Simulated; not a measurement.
## SnCl2 (model cell, started as CdI2 type): following an unstable mode

Aim: this structure of SnCl2 (model cell, started as CdI2 type) is to be tested for unstable modes, and one is followed downhill.

Program: an electronic-structure code. Level of theory: DFT PBEsol, scalar-relativistic, plane waves, PAW. Results are calculated unless marked as measured.

The structure was built from a prototype and need not be the compound's stable phase.

### 1. The structure

Symmetry: P-3m1, No. 164, trigonal system. The conventional cell has a = 4.204 Å, b = 4.204 Å, c = 6.187 Å, α = 90.00°, β = 90.00°, γ = 120.00°. Sn has 6 Cl at 2.85 Å nearest. Cl has 3 Sn at 2.85 Å nearest. Farther neighbours and most contacts between anions are not listed.

### 2. The dispersion

The cell comes from relaxations at this level that are not shown. Stability and thermal properties need the whole zone. Linear response on a 3×3×2 q mesh gives force constants as far as a supercell of that size would, and the tensors from the zone-centre run are typed in so that the long-range dipole term is interpolated apart.

File input.yaml:

```yaml
crystal:
  lattice:
    - [4.2044724114, 0.0, 0.0]
    - [-2.1022362057, 3.6411799178, 0.0]
    - [0.0, 0.0, 6.1865968417]
  atoms:
    - { symbol: Sn, position: [0.0, 0.0, 0.0] }
    - { symbol: Cl, position: [0.3333333333, 0.6666666667, 0.2403134684] }
    - { symbol: Cl, position: [0.6666666667, 0.3333333333, 0.7596865316] }
kpoints:
  mp_grid: { grid: [9, 9, 4] }
hamiltonian:
  xc: pbesol
scf:
  occupations: { method: fixed }
output:
  eigenvalues: true
phonons:
  method: dfpt
  qmesh: [3, 3, 2]
  temperatures: { t_max: 1000, t_step: 50 }
  qpath:
    path:
      - [[0.0, 0.0, 0.0], [0.5, 0.0, 0.0], [0.33333333, 0.33333333, 0.0], [0.0, 0.0, 0.0], [0.0, 0.0, 0.5], [0.5, 0.0, 0.5], [0.33333333, 0.33333333, 0.5], [0.0, 0.0, 0.5]]
      - [[0.5, 0.0, 0.5], [0.5, 0.0, 0.0]]
      - [[0.33333333, 0.33333333, 0.5], [0.33333333, 0.33333333, 0.0]]
    npoints: 10
  non_analytic_term:
    high_frequency_dielectric_tensor: [[4.7, 0.0, 0.0], [0.0, 4.7, 0.0], [0.0, 0.0, 2.9756]]
    born_effective_charges:
      - { species: Sn, tensor: [[4.2091, 0.0, 0.0], [0.0, 4.2091, 0.0], [0.0, 0.0, 1.4577]] }
      - { species: Cl, tensor: [[-2.1045, 0.0, 0.0], [0.0, -2.1045, 0.0], [0.0, 0.0, -0.7288]] }
      - { species: Cl, tensor: [[-2.1045, 0.0, 0.0], [0.0, -2.1045, 0.0], [0.0, 0.0, -0.7288]] }
    source: "zone-centre run at this cell"
```

Run with:

```bash
$ dft run input.yaml --threads 4 --pin off --max-ram 7168MiB --backend cpu --events-out ev --progress --plain --runs-dir out
```

Numbers of over 12 decimals in the logs are rounded to 6 here.

Output:

```text
Warning: phonons: the dynamical matrix that this run interpolates holds no multipole term above the dipole-dipole one, and a site of this crystal is no centre of inversion, so its interpolated transverse optical and acoustic branches and sound speeds can stay off near Gamma, and the density of states and the thermodynamics with them. What a run solves at a wave vector of phonons.qpoints, Gamma apart, where the deck admits one, is free of this, and under fd what a larger phonons.supercell samples
Engine: dft, aarch64-unknown-linux-gnu
Pseudopotentials: kind: paw
Pseudopotential: Sn, paw, valence charge 14, recommended cutoff 420 eV (normal), Sn.paw
Pseudopotential: Cl, paw, valence charge 7, recommended cutoff 420 eV (normal), Cl.paw
Functional definition: PBEsol
  exchange = pbesol_x
  correlation = pbesol_c
Crystal: 3 atoms, lattice volume = 94.712 Å³
Basis set: ecut = 420 eV, 1839 PW (Γ), exchange–correlation on 60×60×90 points (8 copies of the dense FFT grid, shifted against one another)
Bands: 18, of which v1, the nominal top of the filled ones, is band 14 counted from 1 (13 counted from 0)
Symmetry: 12 space group operations
k-points: 43 of 324
Non-local potential: Sn, projectors of the file, l = 0: 2, l = 1: 2, l = 2: 2, l = 3: 2
Non-local potential: Cl, projectors of the file, l = 0: 2, l = 1: 2, l = 2: 2
PAW form: soft (Blöchl's): semilocal exchange-correlation on the pseudo side does not see the compensation charge
PAW frozen core: Sn, regenerated for the run's functional, and the local potential with it (the file was generated under x = pbe(κ = 0.804, μ = 0.219515), c = pbe(β = 0.066725))
PAW frozen core: Cl, regenerated for the run's functional, and the local potential with it (the file was generated under x = pbe(κ = 0.804, μ = 0.219515), c = pbe(β = 0.066725))
PAW one-centre angular grid: Sn, 590 points (default); XC on 64 Gauss nodes
PAW one-centre angular grid: Cl, 110 points (default); XC on 64 Gauss nodes
Initial density: superposition of atomic densities (neutral atoms: chi_scale 0, normalization atom), corrected by the library's trained network
Initial wavefunctions: pseudopotential atomic-orbital guess
Functional: x = pbesol(κ = 0.804, μ = 0.123457), c = pbesol(β = 0.046)
SCF iter   1: F=—  HF=-8074.206285 eV  |F-HF|=—  |Δ(HF+E_count)|=         —  Δρ=3.63e-3  dr2=1.94e-2  ethr=1.77e-3  ⟨swp⟩=5.0  Hψ=3486  notcnv=0  defer=80
preconditioner: auto → Resta (q_TF=auto, 2.227 Å⁻¹)  ε∞=2.7  [insulator: Δε(μ)=1.967 eV  Ē_g=15.575 eV  n_scr=22 (ndim 8)  ℏωp=20.2 eV  f_vac=0.154  ε∞_Penn≈2.7]
SCF iter   2: F=—  HF=-8074.199987 eV  |F-HF|=—  |Δ(HF+E_count)|=   6.30e-3  Δρ=1.31e-3  dr2=1.25e-3  ethr=6.92e-5  ⟨swp⟩=2.7  Hψ=1511  notcnv=0  defer=83
SCF iter   3: F=—  HF=-8074.199799 eV  |F-HF|=—  |Δ(HF+E_count)|=   1.89e-4  Δρ=3.86e-4  dr2=1.12e-4  ethr=4.46e-6  ⟨swp⟩=2.0  Hψ=1465  notcnv=0  defer=83
SCF iter   4: F=—  HF=-8074.199839 eV  |F-HF|=—  |Δ(HF+E_count)|=   4.02e-5  Δρ=1.25e-4  dr2=1.23e-5  ethr=4.00e-7  ⟨swp⟩=2.0  Hψ=1039  notcnv=0  defer=57
SCF iter   5: F=—  HF=-8074.199858 eV  |F-HF|=—  |Δ(HF+E_count)|=   1.90e-5  Δρ=1.97e-5  dr2=5.13e-7  ethr=4.39e-8  ⟨swp⟩=2.0  Hψ=1077  notcnv=0  defer=24
SCF iter   6: F=—  HF=-8074.199858 eV  |F-HF|=—  |Δ(HF+E_count)|=   1.51e-7  Δρ=3.21e-6  dr2=2.25e-8  ethr=1.83e-9  ⟨swp⟩=2.0  Hψ=1136  notcnv=0
SCF iter   7: F=—  HF=-8074.199858 eV  |F-HF|=—  |Δ(HF+E_count)|=   1.02e-7  Δρ=1.17e-6  dr2=2.06e-9  ethr=8.04e-11  ⟨swp⟩=2.0  Hψ=1134  notcnv=0  defer=2
SCF iter   8: F=—  HF=-8074.199858 eV  |F-HF|=—  |Δ(HF+E_count)|=   6.01e-9  Δρ=3.09e-7  dr2=1.17e-10  ethr=7.37e-12  ⟨swp⟩=2.1  Hψ=1145  notcnv=0  defer=6
SCF iter   9: F=-8074.199858 eV  HF=-8074.199858 eV  |F-HF|=5.46e-12  |Δ(HF+E_count)|=  3.51e-10  Δρ=5.40e-8  dr2=3.38e-12  ethr=1.00e-12  ⟨swp⟩=10.1  Hψ=5305  notcnv=0
SCF 1 converged in 9 iterations: F = -8074.199858 eV  dr2 = 3.38e-12
  greatest PAW one-centre occupation: 0.993 electrons in one spin orbital (limit 2), on the Sn atom at site 0 (counted from 0), in its partial waves of l = 2
NSCF: frozen V_eff on 43 k-points
NSCF: frozen V_eff on 95 k-points
DFPT response loops at q = (0, 0, 0) (fractional): preconditioner auto → none (the input reference at scf.mixing.eps_inf says where Resta's filter doesn't serve); β = 0.50; Broyden in place of MSR1
NSCF: frozen V_eff on 190 k-points
DFPT response loops at q = (0, 0, -0.5) (fractional): mixed as the last ones told, above
NSCF: frozen V_eff on 360 k-points
DFPT response loops at q = (0, 0.333333, 0) (fractional): mixed as the last ones told, above
NSCF: frozen V_eff on 360 k-points
DFPT response loops at q = (0, 0.333333, -0.5) (fractional): mixed as the last ones told, above
NSCF: frozen V_eff on 342 k-points
DFPT response loops at q = (0.333333, 0.333333, 0) (fractional): mixed as the last ones told, above
NSCF: frozen V_eff on 342 k-points
DFPT response loops at q = (0.333333, 0.333333, -0.5) (fractional): mixed as the last ones told, above
WARN: phonons: 15 modes above zero would be rigid motions if what is in doubt were free, and are counted in the zero-point energy, free energy, entropy and heat capacity. With what each adds to F at 1000 K, by the weight of its row in the mesh: 3.04 cm⁻¹ (-0.000 eV; rigid weight 1.000, of which rotation 0.000), 3.04 cm⁻¹ (-0.000 eV; rigid weight 1.000, of which rotation 0.000), 5.16 cm⁻¹ (-0.000 eV; rigid weight 1.000, of which rotation 0.000), 5.68 cm⁻¹ (-0.000 eV; rigid weight 0.999, of which rotation 0.000), 5.68 cm⁻¹ (-0.000 eV; rigid weight 0.999, of which rotation 0.000), 7.62 cm⁻¹ (-0.000 eV; [rest of the remark cut]
SCF converged after 9 iterations
Free energy (F): -8074.199858 eV
Harris-Foulkes:  -8074.199858 eV  (|F-HF|=5.46e-12)
Internal energy: -8074.199858 eV  (E = F + TS)
E sigma→0 (E₀):  -8074.199858 eV
Fermi energy:    2.938800 eV
--- Per-component energies (eV) ---
  E_band       = -221.472181
  E_kinetic    = 504.993920
  E_local      = -2014.109133  (includes V_loc(G=0)·N_el)
  E_nonlocal   = 26.403465
  E_hartree    = 969.767924
  E_xc         = -591.512602
  E_vxc        = -339.282062  (∫ρ·V_xc dr)
  E_paw        = -5342.341454  (= ΣΔE_a)
  E_vpaw       = -339.014387  (= ΣTr[D̂ρ^β])
  E_aug_tail   = 0.000189  (compensation charges beyond the density's cutoff)
  E_ewald      = -1627.843872
  E_core_change = 0.441704  (= ΣΔE_core)
  E_smearing   = -0.000000  (= −TS)
  E_closure    = -0.000000  (closes the sum)
  Σ components = -8074.199858   (vs F -8074.199858, Δ=0.00e0)
--- Band table (eV; the first three rows and the last of 43) ---
  k-point 0: bands = [... 10 lower, 0.6624, 0.6624, 1.2461, 1.6853, 5.1573, 6.8961, 6.8961, 10.0749]
  k-point 1: bands = [... 10 lower, 0.7045, 0.7045, 0.8255, 2.1139, 5.0702, 6.8464, 6.8464, 10.4105]
  k-point 2: bands = [... 10 lower, 0.5758, 0.7305, 0.7305, 2.3756, 4.9755, 6.7983, 6.7983, 11.1796]
  k-point 42: bands = [... 10 lower, -0.4116, 1.0299, 1.0299, 2.9388, 7.0332, 7.0332, 7.4371, 11.2314]
--- Phonons (Γ-DFPT): 4 representative perturbations + reference (Σ response iterations 13) ---
  ASR residual: 7.946e-5 → 0.000e0 eV/Å²; symmetrization residual: 1.172e-5 eV/Å²
  ASR residual per site (eV/Å²): 7.95e-5 2.70e-5 2.70e-5
  Γ frequencies (cm⁻¹): 0.00 0.00 0.00 57.17 57.17 147.38 147.38 172.42 182.27
--- Phonons (arbitrary-q DFPT): 6 irreducible q on the 3×3×2 mesh ---
  q = [0.0000, 0.0000, 0.0000] (star 1, of the zone-centre solve; hermiticity 4.32e-6, symmetrization 4.36e-12): -0.00 -0.00 0.00 57.17 57.17 147.38 147.38 172.42 182.27
  q = [0.0000, 0.0000, -0.5000] (star 1, 4 solved perturbations in 276 linear systems a pass and spin channel, the states on 95 of 324 k-point pairs; hermiticity 3.35e-6, symmetrization 4.18e-11): 9.17 9.17 16.77 61.86 61.86 146.19 146.19 170.69 204.91
  q = [0.0000, 0.3333, 0.0000] (star 6, 6 solved perturbations on 180 of 324 k-point pairs; hermiticity 2.34e-6, symmetrization 1.29e-11): -31.27 21.90 43.55 69.67 73.63 136.37 154.69 172.51 201.54
  q = [0.0000, 0.3333, -0.5000] (star 6, 6 solved perturbations on 180 of 324 k-point pairs; hermiticity 2.60e-6, symmetrization 4.79e-12): -32.03 11.07 43.10 68.78 73.91 137.30 157.69 169.83 191.76
  q = [0.3333, 0.3333, 0.0000] (star 2, 4 solved perturbations in 476 linear systems a pass and spin channel, the states on 171 of 324 k-point pairs; hermiticity 2.96e-6, symmetrization 1.38e-7): -73.51 53.43 73.82 73.82 98.41 98.41 156.89 156.89 185.25
  q = [0.3333, 0.3333, -0.5000] (star 2, 4 solved perturbations in 476 linear systems a pass and spin channel, the states on 171 of 324 k-point pairs; hermiticity 2.27e-6, symmetrization 1.56e-7): -68.16 55.10 76.55 76.55 101.64 101.64 155.84 155.84 184.02
  sum rule: each row above includes the acoustic sum rule's correction from the zone centre's row sums; it moved no ω² by more than (0.46 cm⁻¹)²
  mesh force constants: q→R imaginary residual 0.00e0; ASR residual 7.946e-5 → 0.000e0 eV/Å²; symmetrization residual 4.441e-15 eV/Å²
  interpolated dispersion: 94 rows × 9 modes
  density of states and harmonic sums: on the 18×18×10 q-mesh, interpolated from the force constants of a 3×3×2 supercell (with the dipole–dipole term of supplied tensors)
  largest difference from the sums on the solved wave vectors: F 2.31e-2 eV, S 4.81e-5 and C_V 2.49e-5 eV/K
  zero-point energy: 0.055636 eV/cell   skipped modes (ω ≤ 0): 250, of them read as no rigid motion or as one in doubt: 247 (7.654e-1 modes/cell left out, lowest -89.86 cm⁻¹)   rigid motions above zero, counted: 15   left out of the sums: 8.52e-2 of the cell's modes: C_V's classical limit lies that fraction below 3 k_B per atom; for a crystal, a wire or a layer, F and S can be off by more, and a phonons.interpolated_qmesh denser along its periods is the remedy for the sampling
```

It took 2.8 min on 4 threads of Arm Neoverse V1, shared host; peak memory 1 GiB; 11 min of CPU time.

This step gave:

```
gap on the k-mesh                                       : 2.037 eV
volume per atom                                         : 31.57 Å³
sum-rule residual before enforcement                    : 7.95e-5 eV/Å²
lowest frequency on the path                            : -89.86 cm⁻¹
point group                                             : -3m
highest frequency on the path or at a solved wavevector : 217.7 cm⁻¹
highest optical mode at the zone centre (no LO-TO term) : 182.3 cm⁻¹
lowest optical zone-centre mode                         : 57.17 cm⁻¹
lowest mode on the q mesh (acoustic modes at Γ apart)   : -73.51 cm⁻¹
```

Frequencies (cm⁻¹) solved at each irreducible wavevector; negative means imaginary. Frequencies by wavevector, by row:

| q in reciprocal lattice units | star | mode 1 | mode 2 | mode 3 | mode 4 | mode 5 | mode 6 | mode 7 | mode 8 | mode 9 |
| --- | --- | --- | --- | --- | --- | --- | --- | --- | --- | --- |
| 0 0 0 | 1 | 0 | 0 | 0 | 57.2 | 57.2 | 147.4 | 147.4 | 172.4 | 182.3 |
| 0 0 -0.5 | 1 | 9.2 | 9.2 | 16.8 | 61.9 | 61.9 | 146.2 | 146.2 | 170.7 | 204.9 |
| 0 0.3333 0 | 6 | -31.3 | 21.9 | 43.5 | 69.7 | 73.6 | 136.4 | 154.7 | 172.5 | 201.5 |
| 0 0.3333 -0.5 | 6 | -32 | 11.1 | 43.1 | 68.8 | 73.9 | 137.3 | 157.7 | 169.8 | 191.8 |
| 0.3333 0.3333 0 | 2 | -73.5 | 53.4 | 73.8 | 73.8 | 98.4 | 98.4 | 156.9 | 156.9 | 185.2 |
| 0.3333 0.3333 -0.5 | 2 | -68.2 | 55.1 | 76.5 | 76.5 | 101.6 | 101.6 | 155.8 | 155.8 | 184 |

Interpolated from a 3×3×2 q mesh, with the LO-TO term (at Γ the limit along the path; where Γ stands inside the path, tables give the limit on arrival). The phonon branches at the labelled points (cm⁻¹):

```csv
point,branch 1,branch 2,branch 3,branch 4,branch 5,branch 6,branch 7,branch 8,branch 9
Γ,0,0,0,57,147,147,172,182,218
halfway,27,31,46,58,101,137,165,170,208
M,-87,-42,52,55,83,140,145,183,192
halfway,-80,52,54,67,82,122,147,174,188
K,-74,53,74,74,98,98,157,157,185
halfway,26,36,62,67,94,121,162,170,203
Γ,0,0,0,57,147,147,172,182,218
halfway,7,7,12,60,60,147,147,172,204
A,9,9,17,62,62,146,146,171,205
halfway,30,33,42,58,102,137,159,174,185
L,-90,-42,55,56,83,140,147,177,194
halfway,-79,54,56,68,83,125,149,170,189
H,-68,55,76,76,102,102,156,156,184
halfway,28,35,63,66,98,119,163,174,183
A,9,9,17,62,62,146,146,171,205
jump to L,-90,-42,55,56,83,140,147,177,194
halfway,-88,-42,54,55,83,140,146,180,193
M,-87,-42,52,55,83,140,145,183,192
jump to H,-68,55,76,76,102,102,156,156,184
halfway,-71,54,75,75,100,100,156,156,185
K,-74,53,74,74,98,98,157,157,185
```

The phonon branches as a text plot (rows in cm⁻¹):

```
    211 |****             ****
    198 |    ****       **    *******   ****          *******
    186 |**     ********     *       ***    **********    *******
    173 |*******  **   **********************      *******
    160 |   **      *** **           ****    ********        ****
    147 |***  ******* **    *********    *****       ********
    134 | ********        ***        *******         ** *****
    122 |         **     * *         *      *      ***
    109 |           * *** *         *        ******   *
     96 |   *        **  *            *       ***  *         ****
     83 |    * ****** ***          *   * **********     *****
     70 |    **    ****  *             **   ***** **         ****
     57 |****  ********************** *  ********* **************
     45 |   ****        *  *         ****         *  *
     32 |  ***    *      ****       ****           ****
     19 | **               ***   ***** *            ****
      6 |**  **             *********                  *
     -7 |
    -19 |               *               *         *
    -32 |      * *                         *
    -45 |     * *      *                ***             *****
    -58 |                                        *
    -71 |      *    ***                      ****            ****
    -83 |       ****                     ****           *****
         Γ      M    K        Γ   A       L   H       A|L  M|H  K
```

Symmetry leaves 6 wavevectors to solve. The lowest mode among them, the acoustic zeros apart, lies at q = (0.333, 0.333, 0) and is imaginary, 73.5i cm⁻¹, so the energy falls along it. Between them the interpolated path dips to 90i cm⁻¹.

### 3. The mode frozen in, largest atomic shift 0 Å

The mode followed lies at q = (0, 0.333, 0) with frequency 31.3i cm⁻¹, one of the unstable modes though not the softest. At small amplitude the distorted cell has space group no. 12 by a symmetry search on the positions. The undistorted cell that holds it gives the zero of energy on the same k mesh.

System of this step: SnCl2 (model cell, started as CdI2 type). It takes space group P-3m1 (No. 164, trigonal). Conventional cell: a = 4.204 Å, b = 4.204 Å, c = 6.187 Å, α = 90.00°, β = 90.00°, γ = 120.00°. Nearest to Sn lie 6 Cl at 2.85 Å. Nearest to Cl lie 3 Sn at 2.85 Å. Farther neighbours and most contacts between anions are not listed.

File input.yaml:

```yaml
crystal:
  lattice:
    - [-4.2044724114, 0.0, 0.0]
    - [0.0, 0.0, -6.1865968417]
    - [-2.1022362057, -10.9235397534, 0.0]
  atoms:
    - { symbol: Sn, position: [0.3333333333, 0.0, 0.3333333333] }
    - { symbol: Sn, position: [0.0, 0.0, 0.0] }
    - { symbol: Sn, position: [0.6666666667, 0.0, 0.6666666667] }
    - { symbol: Cl, position: [0.7777777778, 0.7596865316, 0.4444444444] }
    - { symbol: Cl, position: [0.4444444444, 0.7596865316, 0.1111111111] }
    - { symbol: Cl, position: [0.1111111111, 0.7596865316, 0.7777777778] }
    - { symbol: Cl, position: [0.2222222222, 0.2403134684, 0.5555555556] }
    - { symbol: Cl, position: [0.8888888889, 0.2403134684, 0.2222222222] }
    - { symbol: Cl, position: [0.5555555556, 0.2403134684, 0.8888888889] }
kpoints:
  mp_grid: { grid: [6, 4, 6] }
hamiltonian:
  xc: pbesol
scf:
  occupations: { method: gaussian, width: 0.02 }
output:
  forces: true
  stress: true
  eigenvalues: true
```

Output:

```text
[...]
Crystal: 9 atoms, lattice volume = 284.136 Å³
Basis set: ecut = 420 eV, 5567 PW (Γ), exchange–correlation on 60×90×150 points (8 copies of the dense FFT grid, shifted against one another)
Bands: 51, of which v1, the nominal top of the filled ones, is band 42 counted from 1 (41 counted from 0)
Symmetry: 12 space group operations
[...]
k-points: 47 of 144
[...]
k-point 0: bands = [... 38 lower, 1.2461, 1.6852, 2.5815, 2.5815, 5.1572, 5.9224, 5.9224, 6.8960, ... 4 higher]
  k-point 1: bands = [... 38 lower, 1.2401, 1.8101, 2.5443, 2.5801, 5.2374, 5.8882, 5.9601, 6.8162, ... 4 higher]
  k-point 2: bands = [... 38 lower, 1.2217, 2.0687, 2.4995, 2.5066, 5.4498, 5.8484, 5.9866, 6.6432, ... 4 higher]
  k-point 46: bands = [... 38 lower, 1.0058, 2.4534, 2.5627, 2.7734, 6.1335, 6.2758, 6.7037, 7.0409, ... 4 higher]
[key lines of the parts left out:]
SCF converged after 6 iterations
Free energy (F): -24222.599505 eV
Fermi energy:    3.957131 eV
P = ⅓ Tr σ = 0.0040 GPa (0.040 kbar)
```

Elapsed: 10 s, on 4 threads; peak memory 0.94 GiB.

This step gave:

```yaml
pressure: 0.004036 GPa
energy_from_the_undistorted_cell: 0 meV/atom
```

At this level the gap is 2.04 eV on the k-mesh of the self-consistent run, which can miss the band edges.

### 4. The mode frozen in, largest atomic shift 0.32 Å

The atoms are moved along the unstable eigenvector, the largest shift by 0.32 Å, with the cell fixed.

File input.yaml:

```yaml
crystal:
  lattice:
    - [-4.2044724114, 0.0, 0.0]
    - [0.0, 0.0, -6.1865968417]
    - [-2.1022362057, -10.9235397534, 0.0]
  atoms:
    - { symbol: Sn, position: [0.3333333368, 6.84e-08, 0.3333333264] }
    - { symbol: Sn, position: [-0.0013215053, -0.026048895, 0.0026430106] }
    - { symbol: Sn, position: [0.6679881685, 0.0260488266, 0.664023663] }
    - { symbol: Cl, position: [0.770453691, 0.7727812809, 0.459092618] }
    - { symbol: Cl, position: [0.4372839758, 0.7388976495, 0.1254320484] }
    - { symbol: Cl, position: [0.1255954009, 0.7673811394, 0.7488091983] }
    - { symbol: Cl, position: [0.2293826336, 0.2611023647, 0.5412347328] }
    - { symbol: Cl, position: [0.8962130325, 0.2272187939, 0.2075739349] }
    - { symbol: Cl, position: [0.5410712603, 0.2326200008, 0.9178574794] }
kpoints:
  mp_grid: { grid: [6, 4, 6] }
hamiltonian:
  xc: pbesol
scf:
  occupations: { method: gaussian, width: 0.02 }
output:
  forces: true
  stress: true
  eigenvalues: true
```

Output:

```text
[...]
k-point 0: bands = [... 38 lower, 1.2438, 1.6550, 2.4335, 2.6490, 5.2350, 5.8994, 5.9240, 6.8552, ... 4 higher]
  k-point 1: bands = [... 38 lower, 1.2407, 1.7911, 2.4223, 2.6300, 5.3041, 5.8812, 5.9528, 6.7826, ... 4 higher]
  k-point 2: bands = [... 38 lower, 1.2323, 2.0495, 2.3989, 2.5582, 5.4812, 5.8730, 5.9794, 6.6019, ... 4 higher]
  k-point 46: bands = [... 38 lower, 1.0527, 2.3744, 2.5049, 2.7210, 6.0958, 6.3233, 6.7278, 7.0002, ... 4 higher]
[key lines of the parts left out:]
SCF converged after 7 iterations
Free energy (F): -24222.617403 eV
Fermi energy:    3.937935 eV
P = ⅓ Tr σ = -0.1642 GPa (-1.642 kbar)
```

It took 12 s on 4 threads; peak memory 0.95 GiB; 45 s of CPU time.

This step gave:

```
pressure                         : -0.1642 GPa
gap on the k-mesh                : 2.167 eV
energy from the undistorted cell : -1.989 meV/atom
```

The energy, extrapolated to zero smearing, is -1.99 meV/atom against the undistorted cell.

The run ends at a pressure of -0.16 GPa, with forces up to 0.091 eV/Å.

[end of part 1 of 3]

[Logs are printed without paths, hosts, clocks, repeated set-up lines and the standing remarks that a program may print on its own settings, such as how far it seeks lower states.]

[Hosts, paths, dates, database ids (printed as entryN), source tags and the programs' standing remarks are cut or masked in the printed files.]
